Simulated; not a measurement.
**Stack of H-SiSi-Cl chair under HfGe2As4, shifted by a third of the diagonal in a perpendicular field**

Wanted: the out-of-plane response of the stack of H-SiSi-Cl chair under HfGe2As4, shifted by a third of the diagonal. A positive field points along +c.

Main program and level: unnamed code; plane-wave DFT, PBE-D3(BJ), built-in PAW, in the first sound run; inputs show where later runs differ.

**1. Set-up**

The cell holds 11 atoms: 1 Cl, 2 Si, 1 H, 4 As, 2 Ge and 1 Hf. Cell: a = 3.697 Å, b = 3.697 Å, c = 64.410 Å, α = 90.0°, β = 90.0°, γ = 120.0°. Regions: layer 1: H-SiSi-Cl chair, 4 atoms (1 Cl, 2 Si and 1 H); layer 2: HfGe2As4, 7 atoms (4 As, 2 Ge and 1 Hf). Vacuum lies along c.

**2. Relaxing the slab**

The starting cell is a guess, so the in-plane lattice and the atoms are relaxed first, with the slab cut off from its images along the normal.

The input, input.yaml:

```yaml
crystal:
  lattice:
    - [3.6965, 0.0, 0.0]
    - [-1.84825, 3.2012629051, 0.0]
    - [0.0, 0.0, 64.4103425563]
  atoms:
    - { symbol: Cl, position: [0.6666666667, 0.3333333333, 0.3702821481] }
    - { symbol: Si, position: [0.6666666667, 0.3333333333, 0.4033513713] }
    - { symbol: Si, position: [0.3333333333, 0.6666666667, 0.4148402095] }
    - { symbol: H, position: [0.3333333333, 0.6666666667, 0.4368863583] }
    - { symbol: As, position: [0.3333333333, 0.6666666667, 0.4780288192] }
    - { symbol: Ge, position: [0.6666666667, 0.3333333333, 0.4914272676] }
    - { symbol: As, position: [0.6666666667, 0.3333333333, 0.5274463277] }
    - { symbol: Hf, position: [0.3333333333, 0.6666666667, 0.5538733356] }
    - { symbol: As, position: [0.6666666667, 0.3333333333, 0.5803003435] }
    - { symbol: Ge, position: [0.6666666667, 0.3333333333, 0.6163194036] }
    - { symbol: As, position: [0.3333333333, 0.6666666667, 0.6297178519] }
  periodic: [true, true, false]
kpoints:
  mp_grid: { grid: [12, 12, 1] }
hamiltonian:
  xc: pbe
  dispersion: d3bj
scf:
  occupations: { method: fermi_dirac, width: 0.05 }
  convergence: { dr2_threshold: 1.0e-09 }
relax:
  f_tol: 0.004
  max_steps: 90
  cell: {}
output:
  write_potential: true
  write_density: true
  volumetric_format: npy
```

On the command line:

```console
dft run input.yaml --threads 4 --pin off --max-ram 12288MiB --backend cpu --events-out ev --progress --plain --runs-dir out
```

Numbers of over 12 decimals in the logs are rounded to 6 here.

The program printed:

```text
Warning: relax.cell: scf.convergence.dr2_threshold = 1e-9 eV is looser than the 1.54182033626e-10 eV advised for a relaxation that steers and ends on the stress (1e-10 eV for each atom of the cell: 11, times the square of relax.cell.stress_2d_tol = 0.05 N/m over 26.7 Å (the atoms' height at the walk's start and 5 Å past either face), 1.872e-2 GPa, over a crystal's default 0.05). What an SCF threshold leaves in a stress goes as its square root, and in the free energy as the threshold itself, and one threshold admits the most on a small cell: [figures from the program's tests cut] Set scf.convergence.dr2_threshold to 1.54182033626e-10 eV or tighter. [rest of the remark cut]
Engine: dft, x86_64-unknown-linux-gnu
Pseudopotentials: kind: paw
Pseudopotential: Cl, paw, valence charge 7, recommended cutoff 420 eV (normal), Cl.paw
Pseudopotential: Si, paw, valence charge 4, recommended cutoff 420 eV (normal), Si.paw
Pseudopotential: H, paw, valence charge 1, recommended cutoff 420 eV (normal), H.paw
Pseudopotential: As, paw, valence charge 15, recommended cutoff 420 eV (normal), As.paw
Pseudopotential: Ge, paw, valence charge 14, recommended cutoff 420 eV (normal), Ge.paw
Pseudopotential: Hf, paw, valence charge 26, recommended cutoff 420 eV (normal), Hf.paw
Functional definition: PBE
  parameter kappa = 0.804
  parameter beta = 0.066725
  exchange = pbe_x(kappa = kappa, mu = beta*pi^2/3)
  correlation = pbe_c(beta = beta)
Crystal: 11 atoms, lattice volume = 762.198 Å³
Basis set: ecut = 420 eV, 14939 PW (Γ), exchange–correlation on 50×50×864 points (8 copies of the dense FFT grid, shifted against one another)
Bands: 78, of which v1, the nominal top of the filled ones, is band 65 counted from 1 (64 counted from 0)
Symmetry: 6 space group operations
Space group: P3m1 (ITA 156), of the structure as read, at distance tolerance 9.1e-5 Å
k-points: 19 of 144 (time reversal used)
Non-local potential: Cl, projectors of the file, l = 0: 2, l = 1: 2, l = 2: 2
Non-local potential: Si, projectors of the file, l = 0: 2, l = 1: 2, l = 2: 2
Non-local potential: H, projectors of the file, l = 0: 2, l = 1: 1
Non-local potential: As, projectors of the file, l = 0: 2, l = 1: 2, l = 2: 3, l = 3: 1
Non-local potential: Ge, projectors of the file, l = 0: 2, l = 1: 2, l = 2: 3, l = 3: 1
Non-local potential: Hf, projectors of the file, l = 0: 3, l = 1: 2, l = 2: 2, l = 3: 3
PAW form: soft (Blöchl's): semilocal exchange-correlation on the pseudo side does not see the compensation charge
PAW one-centre angular grid: Cl, 110 points (default); XC on 64 Gauss nodes
PAW one-centre angular grid: Si, 110 points (default); XC on 64 Gauss nodes
PAW one-centre angular grid: H, 110 points (default); XC on 64 Gauss nodes
PAW one-centre angular grid: As, 590 points (default); XC on 64 Gauss nodes
PAW one-centre angular grid: Ge, 590 points (default); XC on 64 Gauss nodes
PAW one-centre angular grid: Hf, 590 points (default); XC on 64 Gauss nodes
Initial density: superposition of atomic densities (neutral atoms: chi_scale 0, normalization atom), corrected by the library's trained network
Initial wavefunctions: pseudopotential atomic-orbital guess
Functional: x = pbe(κ = 0.804, μ = 0.219515), c = pbe(β = 0.066725)
SCF iter   1: F=—  HF=-46106.783751 eV  |F-HF|=—  |Δ(HF+E_count)|=         —  Δρ=2.05e-3  dr2=7.30e-1  ethr=1.77e-3  ⟨swp⟩=10.5  Hψ=7956  notcnv=0  defer=43
preconditioner: auto → LDOS  [metal: Δε(μ)=0.082 eV  Ē_g=10.317 eV  σ=0.050 eV  W_gap=0.38  n_scr=106 (ndim 8)  ℏωp=10.6 eV  f_vac=0.694  D(μ)=2.02/eV (n_scr^D=14)  β→1.0]
SCF iter   2: F=—  HF=-46106.779129 eV  |F-HF|=—  |Δ(HF+E_count)|=   4.62e-3  Δρ=1.51e-3  dr2=1.57e-1  ethr=5.62e-4  ⟨swp⟩=3.8  Hψ=2256  notcnv=0  defer=98
SCF iter   3: F=—  HF=-46106.760541 eV  |F-HF|=—  |Δ(HF+E_count)|=   1.86e-2  Δρ=3.45e-4  dr2=8.14e-3  ethr=1.21e-4  ⟨swp⟩=3.6  Hψ=2357  notcnv=0  defer=99
SCF iter   4: F=—  HF=-46106.759927 eV  |F-HF|=—  |Δ(HF+E_count)|=   6.14e-4  Δρ=1.90e-4  dr2=1.64e-3  ethr=6.26e-6  ⟨swp⟩=3.3  Hψ=2668  notcnv=0  defer=89
SCF iter   5: F=—  HF=-46106.759711 eV  |F-HF|=—  |Δ(HF+E_count)|=   2.16e-4  Δρ=8.40e-5  dr2=1.45e-4  ethr=1.26e-6  ⟨swp⟩=3.1  Hψ=2209  notcnv=0  defer=89
SCF iter   6: F=—  HF=-46106.759758 eV  |F-HF|=—  |Δ(HF+E_count)|=   4.63e-5  Δρ=4.55e-5  dr2=8.35e-5  ethr=1.12e-7  ⟨swp⟩=3.5  Hψ=2632  notcnv=0  defer=88
SCF iter   7: F=—  HF=-46106.759900 eV  |F-HF|=—  |Δ(HF+E_count)|=   1.42e-4  Δρ=1.30e-5  dr2=4.56e-6  ethr=6.43e-8  ⟨swp⟩=3.0  Hψ=2171  notcnv=0  defer=88
SCF iter   8: F=—  HF=-46106.760094 eV  |F-HF|=—  |Δ(HF+E_count)|=   1.94e-4  Δρ=4.96e-6  dr2=6.42e-7  ethr=3.51e-9  ⟨swp⟩=3.7  Hψ=2822  notcnv=0  defer=88
SCF iter   9: F=—  HF=-46106.760094 eV  |F-HF|=—  |Δ(HF+E_count)|=   1.83e-7  Δρ=2.02e-6  dr2=5.96e-8  ethr=4.94e-10  ⟨swp⟩=3.0  Hψ=2245  notcnv=0  defer=88
SCF iter  10: F=—  HF=-46106.760094 eV  |F-HF|=—  |Δ(HF+E_count)|=   5.97e-8  Δρ=6.99e-7  dr2=6.66e-9  ethr=4.58e-11  ⟨swp⟩=3.3  Hψ=2812  notcnv=0  defer=88
SCF iter  11: F=-46106.760094 eV  HF=-46106.760094 eV  |F-HF|=5.34e-9  |Δ(HF+E_count)|=   9.81e-9  Δρ=2.32e-7  dr2=6.28e-10  ethr=1.00e-12  ⟨swp⟩=12.1  Hψ=11274  notcnv=0
SCF 1 converged in 11 iterations: F = -46106.760094 eV  dr2 = 6.28e-10
  greatest PAW one-centre occupation: 0.999 electrons in one spin orbital (limit 2), on the As atom at site 10 (counted from 0), in its partial waves of l = 2
relax step   1: F+E_penalty+E_count = -46106.76009448 eV  Δ(F+E_penalty+E_count) = +0.000e0 eV  max|allowed force component| = 2.998e0 eV/Å  Δτ_max = 0.0000 Å  P = +15.141 N/m  Ω = 762.198 Å³  fix = [c, alpha, beta]  reactions: c +0.000 N/m  (11 SCF iters, accepted)
Crystal: 11 atoms, lattice volume = 773.677 Å³
Basis set: ecut = 420 eV, 15179 PW (Γ), exchange–correlation on 50×50×864 points (8 copies of the dense FFT grid, shifted against one another)
Initial density: handed on by an earlier stage of this run
Initial wavefunctions: those handed on with the density
iter 1 solved again at ethr=9.98e-4 eV; its pass at ethr=3.10e-3 eV (dr2=1.30e0 eV) is discarded
SCF iter   1: F=—  HF=-46108.142124 eV  |F-HF|=—  |Δ(HF+E_count)|=         —  Δρ=5.96e-3  dr2=1.30e0  ethr=9.98e-4  ⟨swp⟩=4.4  Hψ=7865  notcnv=0  defer=3
preconditioner: auto → LDOS  [insulator: Δε(μ)=0.139 eV  Ē_g=10.190 eV  σ=0.050 eV  W_gap=0.60  n_scr=106 (ndim 8)  ℏωp=10.5 eV  f_vac=0.691  D(μ)=1.63/eV (n_scr^D=12)  ε∞_Penn≈2.1  β→1.0]
SCF iter   2: F=—  HF=-46108.092181 eV  |F-HF|=—  |Δ(HF+E_count)|=   4.99e-2  Δρ=3.26e-3  dr2=2.48e-1  ethr=9.98e-4  ⟨swp⟩=5.7  Hψ=3528  notcnv=0  defer=23
[...]
relax step   6: F+E_penalty+E_count = -46108.32161962 eV  Δ(F+E_penalty+E_count) = -2.597e-4 eV  max|allowed force component| = 6.024e-3 eV/Å  Δτ_max = 0.0070 Å  P = -0.011 N/m  Ω = 819.331 Å³  energy of the carried Pulay correction = -3.558e-3 eV  fix = [c, alpha, beta]  reactions: c -0.000 N/m  (9 SCF iters, accepted)
[...]
relax step   7: F+E_penalty+E_count = -46108.32162419 eV  Δ(F+E_penalty+E_count) = -4.564e-6 eV  max|allowed force component| = 1.910e-3 eV/Å  Δτ_max = 0.0014 Å  P = -0.002 N/m  Ω = 819.303 Å³  energy of the carried Pulay correction = -3.557e-3 eV  fix = [c, alpha, beta]  reactions: c -0.000 N/m  (7 SCF iters, accepted)
Basis set: ecut = 420 eV, 15971 PW (Γ), exchange–correlation on 54×54×864 points (8 copies of the dense FFT grid, shifted against one another)
Initial wavefunctions: pseudopotential atomic-orbital guess (no wavefunctions were taken with the density)
iter 1 solved again at ethr=7.48e-7 eV; its pass at ethr=3.10e-3 eV (dr2=9.72e-4 eV) is discarded
SCF iter   1: F=—  HF=-46108.284986 eV  |F-HF|=—  |Δ(HF+E_count)|=         —  Δρ=4.45e-4  dr2=6.02e-5  ethr=7.48e-7  ⟨swp⟩=6.6  Hψ=13352  notcnv=0
preconditioner: auto → LDOS  [metal: Δε(μ)=0.088 eV  Ē_g=10.028 eV  σ=0.050 eV  W_gap=0.41  n_scr=118 (ndim 8)  ℏωp=10.2 eV  f_vac=0.688  D(μ)=1.10/eV (n_scr^D=10)  β→1.0]
SCF iter   2: F=—  HF=-46108.326060 eV  |F-HF|=—  |Δ(HF+E_count)|=   4.11e-2  Δρ=4.23e-5  dr2=1.40e-4  ethr=4.63e-8  ⟨swp⟩=4.2  Hψ=3661  notcnv=0  defer=1
SCF iter   3: F=—  HF=-46108.326049 eV  |F-HF|=—  |Δ(HF+E_count)|=   1.10e-5  Δρ=3.48e-5  dr2=6.43e-5  ethr=4.63e-8  ⟨swp⟩=3.0  Hψ=2935  notcnv=0  defer=2
SCF iter   4: F=—  HF=-46108.326028 eV  |F-HF|=—  |Δ(HF+E_count)|=   2.13e-5  Δρ=8.83e-6  dr2=1.33e-6  ethr=4.63e-8  ⟨swp⟩=2.8  Hψ=2020  notcnv=0  defer=2
SCF iter   5: F=—  HF=-46108.326233 eV  |F-HF|=—  |Δ(HF+E_count)|=   2.05e-4  Δρ=6.80e-6  dr2=1.82e-6  ethr=1.03e-9  ⟨swp⟩=4.0  Hψ=3746  notcnv=0  defer=2
SCF iter   6: F=—  HF=-46108.326235 eV  |F-HF|=—  |Δ(HF+E_count)|=   2.06e-6  Δρ=2.00e-6  dr2=1.55e-7  ethr=1.03e-9  ⟨swp⟩=2.6  Hψ=2398  notcnv=0  defer=2
SCF iter   7: F=—  HF=-46108.326235 eV  |F-HF|=—  |Δ(HF+E_count)|=   3.60e-7  Δρ=7.68e-7  dr2=2.66e-8  ethr=1.19e-10  ⟨swp⟩=3.1  Hψ=3000  notcnv=0  defer=2
SCF iter   8: F=—  HF=-46108.326235 eV  |F-HF|=—  |Δ(HF+E_count)|=   3.03e-9  Δρ=2.35e-7  dr2=2.14e-9  ethr=2.05e-11  ⟨swp⟩=3.0  Hψ=2244  notcnv=0  defer=2
SCF iter   9: F=-46108.326235 eV  HF=-46108.326235 eV  |F-HF|=5.57e-9  |Δ(HF+E_count)|=   1.85e-8  Δρ=7.28e-8  dr2=4.49e-11  ethr=1.00e-12  ⟨swp⟩=17.3  Hψ=12122  notcnv=0
SCF 8 converged in 9 iterations: F = -46108.326235 eV  dr2 = 4.49e-11
relax step   8: F+E_penalty+E_count = -46108.32623510 eV  Δ(F+E_penalty+E_count) = -4.611e-3 eV  max|allowed force component| = 2.465e-3 eV/Å  Δτ_max = 0.0000 Å  P = +0.046 N/m  Ω = 819.303 Å³  fix = [c, alpha, beta]  reactions: c +0.000 N/m  stress off target by 4.57e-2 N/m on what of the cell is left free  SCF on the basis re-selected at this cell (its energy is not comparable with the rows above)  (9 SCF iters)
basis re-selected at this cell: Δ(F+E_penalty+E_count) = -4.611e-3 eV, ΔP = +0.047 N/m vs the last step (what re-selecting the basis moved, of the pressure what is left beyond the Pulay correction that the steps carried, after the strain that the cell walked since its last selection, with what the two solves' SCF thresholds leave and, on support functions, any second-order correction that the steps lacked; it is no measure of the basis error at this ecutwfc). The dense FFT grid was sized anew with the basis: this SCF ran on 27×27×432 points, the steps before it on 25×25×432, so part of this shift can come from that change (see relax.cell in the input reference). [rest of the remark cut]
WARN: The output density's exchange-correlation potential varies sharply where the density is thin. Do not read a vacuum level from v_tot or v_xc, or from such a field of the output density. On a cell that repeats whose density bears no net charge and no dipole along the vacuum's axis use v_es (v_loc + v_h of the components); under efield.dipole_correction with no amplitude use v_es + v_field, which holds any externa [...]
SCF converged after 9 iterations
Free energy (F): -46108.326235 eV
Harris-Foulkes:  -46108.326235 eV  (|F-HF|=5.57e-9)
Internal energy: -46108.317016 eV  (E = F + TS)
E sigma→0 (E₀):  -46108.321626 eV
Entropy (-TS):   -0.009219 eV (-0.838 meV/atom)
Fermi energy:    -5.422671 eV
--- Per-component energies (eV) ---
  E_band       = -3325.946041
  E_kinetic    = 1312.760430
  E_local      = -1310830.314414  (includes V_loc(G=0)·N_el)
  E_nonlocal   = -3007.934691
  E_hartree    = 654205.795312
  E_xc         = -993.194027
  E_vxc        = -937.563323  (∫ρ·V_xc dr)
  E_paw        = -19992.340255  (= ΣΔE_a)
  E_vpaw       = 1725.516898  (= ΣTr[D̂ρ^β])
  E_aug_tail   = -0.000504  (compensation charges beyond the density's cutoff)
  E_ewald      = 633199.731085
  E_disp       = -2.819952  (pairwise vdW)
  E_smearing   = -0.009219  (= −TS)
  E_closure    = -0.000000  (closes the sum)
  Σ components = -46108.326235   (vs F -46108.326235, Δ=0.00e0)
--- Forces (eV/Å), atoms counted from 1 ---
  atom   1  Cl     0.00000000     0.00000000     0.00056604
  atom   2  Si    -0.00000000    -0.00000000    -0.00006103
  atom   3  Si     0.00000000     0.00000000     0.00092390
  atom   4  H      0.00000000     0.00000000    -0.00129252
  atom   5  As     0.00000000    -0.00000000     0.00037466
  atom   6  Ge     0.00000000     0.00000000    -0.00149664
  atom   7  As     0.00000000     0.00000000     0.00246499
  atom   8  Hf     0.00000000     0.00000000    -0.00060861
  atom   9  As     0.00000000     0.00000000    -0.00095205
  atom  10  Ge    -0.00000000     0.00000000     0.00036661
  atom  11  As     0.00000000     0.00000000    -0.00028901
  max |Σ_I F_I| component: 3.65e-6 eV/Å
--- 2D stress c σ (N/m, compression-positive) ---
        0.045743       0.000000      -0.000000
        0.000000       0.045743      -0.000000
       -0.000000      -0.000000       0.000000
  P = ½ c Tr σ = 0.0457 N/m
--- Band table (eV; the first three rows and the last of 19) ---
  k-point 0: bands = [... 61 lower, -5.4617, -5.4617, -5.3741, -5.3741, -4.8161, -4.3796, -3.7297, -3.5406, ... 9 higher]
  k-point 1: bands = [... 61 lower, -5.9944, -5.5964, -5.5685, -5.4993, -4.5057, -3.7249, -3.4672, -3.1985, ... 9 higher]
  k-point 2: bands = [... 61 lower, -6.2572, -5.9871, -5.8935, -5.8001, -4.5502, -3.4542, -3.4178, -2.9972, ... 9 higher]
  k-point 18: bands = [... 61 lower, -7.9118, -7.5823, -6.8641, -6.0351, -4.0601, -3.9922, -3.1593, -2.8207, ... 9 higher]
  the weakly bound empty levels are not read free of the cell's end (no_gap_told)
--- Relaxed structure (7 steps of the walk, 7 accepted, 1 SCFs on fresh bases) ---
  F+E_penalty+E_count = -46108.32623510 eV   max|allowed force component| = 2.465e-3 eV/Å   (the final SCF, on the basis selected at the relaxed cell)
  cell:  # Å, volume = 819.3035 Å³
    - [3.832475, 0.0, 0]
    - [-1.916237, 3.319020, 0]
    - [0, 0, 64.4103425563]
  atoms:
    - { symbol: Cl, position: [0.666667, 0.333333, 0.365270] }
    - { symbol: Si, position: [0.666667, 0.333333, 0.397391] }
    - { symbol: Si, position: [0.333333, 0.666667, 0.409075] }
    - { symbol: H, position: [0.333333, 0.666667, 0.432426] }
    - { symbol: As, position: [0.333333, 0.666667, 0.478224] }
    - { symbol: Ge, position: [0.666667, 0.333333, 0.495613] }
    - { symbol: As, position: [0.666667, 0.333333, 0.533244] }
    - { symbol: Hf, position: [0.333333, 0.666667, 0.556902] }
    - { symbol: As, position: [0.666667, 0.333333, 0.580539] }
    - { symbol: Ge, position: [0.666667, 0.333333, 0.618198] }
    - { symbol: As, position: [0.333333, 0.666667, 0.635592] }
```

Wall time 4 min (4 threads of Intel Xeon Platinum 8375C at 2.90GHz (Ice Lake), shared host); peak memory 2.3 GiB; 16 min of CPU time.

The steps of the relaxation:

```
step  energy less that of the first step (eV)  largest force component (eV/Å)  volume (Å³)
   1                                   0.0000                          2.9975       762.20
   2                                  -1.2641                          0.6031       773.68
   3                                  -1.5283                          0.2480       807.53
   4                                  -1.5586                          0.0638       817.73
   5                                  -1.5613                          0.0371       819.25
   6                                  -1.5615                          0.0060       819.33
   7                                  -1.5615                          0.0019       819.30
  8*                                  -1.5661                          0.0025       819.30
```

Relaxation steps marked * repeat the geometry before them on a plane-wave basis chosen anew for their cell, so energy and pressure can jump there.

Forces are held to the 6 operations that the run works with; a distortion that breaks them can't arise in this run.

```
cell as run  before  after  change
      a (Å)   3.697  3.832  +3.7 %
      b (Å)   3.697  3.832  +3.7 %
```

The atoms that moved most (Å, along periodic axes as changes of fractional coordinates times the final cell, across vacuum about the mean position):

```
atom     dx     dy      dz  length
 Si2  0.000  0.000  -0.384   0.384
As11  0.000  0.000   0.378   0.378
 As7  0.000  0.000   0.373   0.373
 Si3  0.000  0.000  -0.371   0.371
 Cl1  0.000  0.000  -0.323   0.323
  H4  0.000  0.000  -0.287   0.287
 Ge6  0.000  0.000   0.270   0.270
 Hf8  0.000  0.000   0.195   0.195
```

Final coordinates:

```cif
data_structure
_symmetry_space_group_name_H-M 'P 1'
_symmetry_Int_Tables_number 1
_cell_length_a 3.8325
_cell_length_b 3.8325
_cell_length_c 64.4103
_cell_angle_alpha 90.000
_cell_angle_beta 90.000
_cell_angle_gamma 120.000
_cell_volume 819.30
loop_
_atom_site_label
_atom_site_type_symbol
_atom_site_fract_x
_atom_site_fract_y
_atom_site_fract_z
_atom_site_occupancy
Cl1 Cl 0.66667 0.33333 0.36527 1
Si2 Si 0.66667 0.33333 0.39739 1
Si3 Si 0.33333 0.66667 0.40908 1
H4 H 0.33333 0.66667 0.43243 1
As5 As 0.33333 0.66667 0.47822 1
Ge6 Ge 0.66667 0.33333 0.49561 1
As7 As 0.66667 0.33333 0.53324 1
Hf8 Hf 0.33333 0.66667 0.55690 1
As9 As 0.66667 0.33333 0.58054 1
Ge10 Ge 0.66667 0.33333 0.61820 1
As11 As 0.33333 0.66667 0.63559 1
```

This step gave:

* energy at zero smearing: -46108.3216 eV

The lattice constant a goes from 3.697 to 3.832 Å.

(Continued in part 2 of 3.)

[Logs are printed without paths, hosts, clocks, repeated set-up lines and the standing remarks that a program may print on its own settings, such as how far it seeks lower states.]

[Hosts, paths, dates, database ids (printed as entryN), source tags and the programs' standing remarks are cut or masked in the printed files.]

[Maps of the electrostatic potential energy from the program leave out the sawtooth potential of an applied field or a dipole correction, so their vacuum need not be flat; planar profiles and work functions include it.]
